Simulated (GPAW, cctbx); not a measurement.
# How far are the atoms of Rb2RuBr6 from free atoms?

Aim: compute the bonding part of the density of Rb2RuBr6, find which reflections carry it, and see how it biases an ordinary refinement.

The start was made by putting kin elements into a known structure type; the compound need not exist, or be stable, in this form. All numbers below are calculated.

## 1. Relax the structure

The density hangs on the geometry, so cell and atoms are relaxed first, with the symmetry held. The cutoff is set higher than for the density because stress converges slowly with plane waves.

Settings: GPAW 26.7.0, PBE, 570 eV, 3×2×2 k-points (along the axes of the calculation cell), Fermi–Dirac width 0.05 eV, BFGS to 0.03 eV/Å.

```text
cell
1.0
     0.000000000    0.000000000    6.090000000
     7.528000000    0.000000000    0.000000000
    -3.764000000    6.519439240    0.000000000
Ru Rb Br
1 2 6
Direct
0.000000000 0.000000000 0.000000000
0.692800000 0.333333333 0.666666667
0.307200000 0.666666667 0.333333333
0.243300000 0.676500000 0.838250000
0.243300000 0.161750000 0.323500000
0.243300000 0.161750000 0.838250000
0.756700000 0.323500000 0.161750000
0.756700000 0.838250000 0.676500000
0.756700000 0.838250000 0.161750000
```

```console
$ OMP_NUM_THREADS=1 mpirun -n 4 gpaw python run.py > gpaw.log
```

```text
BFGS:    0      -29.005036        0.734260
BFGS:    1      -29.055911        0.637729
BFGS:    2      -29.198908        0.245603
BFGS:    3      -29.206378        0.253878
...
BFGS:   15      -29.346195        0.041095
BFGS:   16      -29.346383        0.037758
BFGS:   17      -29.347399        0.029479
cell  6.2677 7.4157 7.4157  120.00 90.00 90.00
volume 298.496 A^3, largest force 0.024 eV/A, largest stress 0.11 GPa
```

After 17 steps the volume has changed by -0.1 % and the energy by -0.342 eV; the largest stress left is 0.11 GPa. It took 6.6 min on 4 cores of Arm Neoverse N1 (shared host), peak memory 1.7 GiB.

Relaxed structure: P-3m1 (no. 164), a = 7.4157 Å, b = 7.4157 Å, c = 6.2677 Å, α = 90.00°, β = 90.00°, γ = 120.00°.

```csv
atom,mult.,x,y,z
Ru1,1,0,0,0
Rb1,2,1/3,2/3,0.7695
Br1,6,0.6804,0.8402,0.2301
```

## 2. The all-electron density

X-rays see the whole electron density, so the PAW density is rebuilt with its core regions. Subtracting spherical free atoms from the same code cancels the cores and leaves the deformation density Δρ, the part due to bonding.

Settings: PBE, 450 eV, 3×3×3 k-points, Fermi–Dirac width 0.05 eV; primitive cell of 9 atoms.

```console
$ OMP_NUM_THREADS=1 mpirun -n 4 gpaw python run.py > gpaw.log
```

```text
|iter:   1|       0s |  -31.533962 | -0.28 |       |
|iter:   2|       3s |  -30.426948 | -1.77 | -1.22 |
|iter:   3|       5s |  -29.323983 | -1.33 | -1.30 |
...
|iter:   9|      18s |  -29.238070c| -6.16 | -3.63 |
|iter:  10|      20s |  -29.238069c| -6.96 | -4.09c|
|iter:  11|      22s |  -29.238067c| -7.52c| -4.83c|
```

```text
grid (64, 80, 80)  electrons 328.000  moved by bonding 1.499 e
deformation density beyond 0.5 A of the nuclei: max 0.430, min -0.771 e/A^3
atom        x       y       z   Voronoi charge  moment
Ru1    0.0000  0.0000  0.0000      0.239       0.00
Rb2    0.7695  0.3333  0.6667      0.203       0.00
Rb3    0.2305  0.6667  0.3333      0.203       0.00
Br4    0.2301  0.6804  0.8402     -0.108       0.00
Br5    0.2301  0.1598  0.3196     -0.108       0.00
Br6    0.2301  0.1598  0.8402     -0.108       0.00
Br7    0.7699  0.3196  0.1598     -0.108       0.00
Br8    0.7699  0.8402  0.6804     -0.108       0.00
Br9    0.7699  0.8402  0.1598     -0.108       0.00
mean inner potential of superposed free atoms 11.919 V
total magnetic moment 0.000 muB
```

Deformation density in a plane through the shortest contact of the Ru atom at the origin, in 0.01 e/Å³ (clipped at ±99); x from -1.6 to 4.1 Å, y from 2.4 down to -2.4 Å:

```text
  0   2   3  -1   .   .   2   2   0   0   0   0   0   0   0   0
  0   0   0  -4  -7  -6  -1   0   0   0   0   0   0   0   0   0
  0   0   2   4   6   5   3   0   0   0   0   0   0   0   0  -1
  0   0   1   4   4   4   2   1   0   0   1   2   1   1   0  -1
  2   2  -1  -6 -31 -14  -2   1   2   1   1   4   3   1   0  -1
  5   4  -8   0   .   2  -8   0   6  -1  -3   .   1  -2  -1  -1
  6   5 -26 -73   .   . -53  -4   9  -3   .   .  -1  -5  -2  -1
  5   4  -7   1   .  -1  -9   0   6  -1  -4   .   0  -3  -2  -1
  2   2   0  -5 -30 -15  -2   1   2   1   1   4   3   0   0  -1
  0   0   2   4   4   4   2   1   0   0   1   2   2   1   0   0
  0   0   2   4   6   5   3   1   0   0   0   0   0   0   0   0
  0   0   0  -4  -7  -7  -1   1   0   0   0   0   0   0   0   1
  0   1   2  -1   .   .   2   3   1   0  -1  -1  -1   0   1   2
```

Atoms in or within 0.15 Å of the plane: Ru (0.0, 0.0), Br (2.5, 0.0) Å. Dots mark points within about 0.45 Å of a nucleus; large values next to them are atomic features.

Br gains most (-0.11 e) and Ru loses most (+0.24 e); Br is the most electronegative element, but the order of the others doesn't follow electronegativity. Such charges fall far short of formal ones, since overlapping free atoms already put density on their neighbours. Along the shortest contact from the Ru atom at the map's origin, Ru–Br at 2.51 Å, Δρ is +0.06 e/Å³ at the midpoint and highest, +0.09, 1.38 Å from Ru (points within 0.5 Å of a nucleus left out): a modest build-up. Point values carry grid noise of about 0.01 e/Å³. The run needed 11 iterations, 36 s.

## 3. From the density to structure factors

The Fourier components of Δρ, added to those of the free atoms, give the static X-ray structure factors; the Mott–Bethe relation turns them into the Fourier components V of the potential that fast electrons feel.

```text
static structure factors of the conventional cell: F in electrons, V (Mott-Bethe) in volts
   h  k  l      d  |F| table  |F| free   |F| DFT   change   |V| free  |V| DFT  change %
   1  0  0  6.4222    50.479    50.426    50.531    0.104     1.345    1.279     -4.9
   0  0  1  6.2677    75.247    75.256    75.412    0.156     2.420    2.327     -3.9
   1  0  1  4.4856    49.172    49.202    48.877   -0.326     1.640    1.740      6.1
   1  0 -1  4.4856    33.326    33.258    33.206   -0.052     0.788    0.804      2.0
   1  1  0  3.7078    42.958    42.932    42.437   -0.494     1.319    1.423      7.9
   2  0  0  3.2111    82.537    82.626    82.992    0.366     2.304    2.246     -2.5
   1  1  1  3.1912    37.944    37.893    37.756   -0.137     1.027    1.049      2.1
   0  0  2  3.1338   195.453   195.589   196.207    0.617     5.376    5.283     -1.7
   2  0  1  2.8579   178.307   178.465   178.929    0.464     4.739    4.681     -1.2
   2  0 -1  2.8579   222.401   222.437   222.533    0.096     5.863    5.851     -0.2
   1  0  2  2.8164    31.242    31.159    30.825   -0.335     0.806    0.847      5.1
   1  0 -2  2.8164    27.934    27.864    27.899    0.035     0.716    0.712     -0.6
   2  1  0  2.4274    16.524    16.477    16.258   -0.219     0.395    0.415      5.0
   1  1  2  2.3935    30.504    30.479    30.399   -0.080     0.740    0.747      1.0
```

The largest X-ray change is +0.62 e on 002, 0.3 % of |F|. For electrons V goes as (Z − F)/g², so a change of F counts against Z − F, which is small at low angle and wherever the atoms' terms cancel: |V| of 110 moves by +7.9 % (1.32 to 1.42 V) against -1.2 % in |F|. The last three rows still change by up to 0.22 e; the table stops while the angles are still low. The tabulated Hartree–Fock atoms differ from the free DFT atoms by up to 0.16 e, so the choice of reference atom matters too.

## 4. The functional ladder

The same geometry is run with other functionals, to see whether the bonding signal is larger than the spread between approximations. Free atoms are LDA for LDA and PBE otherwise. Any other changed setting is in the row's label.

| run | ΔF 002 (e) | ΔF 110 (e) | ΔF 201 (e) | q(Br) (e) | moved (e) | time |
| --- | --- | --- | --- | --- | --- | --- |
| PBE | +0.617 | -0.494 | +0.464 | -0.108 | 1.499 | 36 s |
| LDA | +0.500 | -0.465 | +0.371 | -0.100 | 1.380 | 33 s |
| revPBE | +0.689 | -0.501 | +0.517 | -0.113 | 1.629 | 35 s |

At the base's settings ΔF(002) spans +0.500 to +0.689 e, a spread of 31 % of the PBE value; over the three listed reflections the spread is at most 31 %, so the sign holds and the size hangs on the functional. Times are from shared hosts.

## 5. What a spherical-atom refinement makes of it

Routine crystallography fits spherical atoms. To see the bias, intensities are simulated from tabulated atoms plus the DFT change ΔF, so that bonding alone can misfit (10050 reflections of the full sphere, merged to the counts below, to 0.5 Å, 1.5 % proportional noise plus counting noise, assumed isotropic U as listed, Δρ smeared by the mean U) and refined with cctbx over different ranges.

```csv
range,data,R1,GooF,U Ru1 (true 0.0033),U Rb1 (true 0.0035),U Br1 (true 0.0036),largest shift (Å),"Δρ max, min (e/Å³)"
all data,970,0.0049,1.01,0.0033,0.0035,0.0036,0.0001,"0.42, -0.69"
"low resolution, d > 0.84",229,0.0040,1.07,0.0032,0.0034,0.0035,0.0003,"0.17, -0.24"
"high order, d < 0.75",667,0.0055,0.97,0.0033,0.0035,0.0036,0.0001,"0.31, -0.41"
"occupancies free, d > 0.7",373,0.0041,1.06,0.0032,0.0035,0.0036,0.0002,"0.25, -0.38"
```

With all data GooF is 1.01, so at this noise the bonding hardly shows; the top residual peak lies 0.60 Å from Ru and 2.20 Å from Br. No U is off by more than 3 s.u. at low resolution. With Ru1 held at 1 and the scale free, the other occupancies refine to Rb1 1.001(0.001) and Br1 1.002(0.001), within three s.u. of full.

## 6. Answer

Bonding moves 1.50 e in the primitive cell of Rb2RuBr6 and changes the structure factors of the conventional cell in the table above by at most 0.62 e (002, 0.3 %), and among reflections above 2 % of the strongest by up to 1.3 % (210). The shortest bond, Ru–Br, has Δρ = +0.06 e/Å³ at its midpoint. At the base's settings ΔF(002) spans +0.500 to +0.689 e, a spread of 31 % of the PBE value; over the three listed reflections the spread is at most 31 %, so the sign holds and the size hangs on the functional. With all data GooF is 1.01, so at this noise the bonding hardly shows. Limits: static density, frozen cores, no spin–orbit coupling.

[Outputs are excerpts: Python notices, other lines and further rows are left out; steps that failed or that the build refused (PBEsol, TPSS) are not shown.]

[Logs are printed without paths, hosts, clocks, repeated set-up lines and the standing remarks that a program may print on its own settings, such as how far it seeks lower states.]
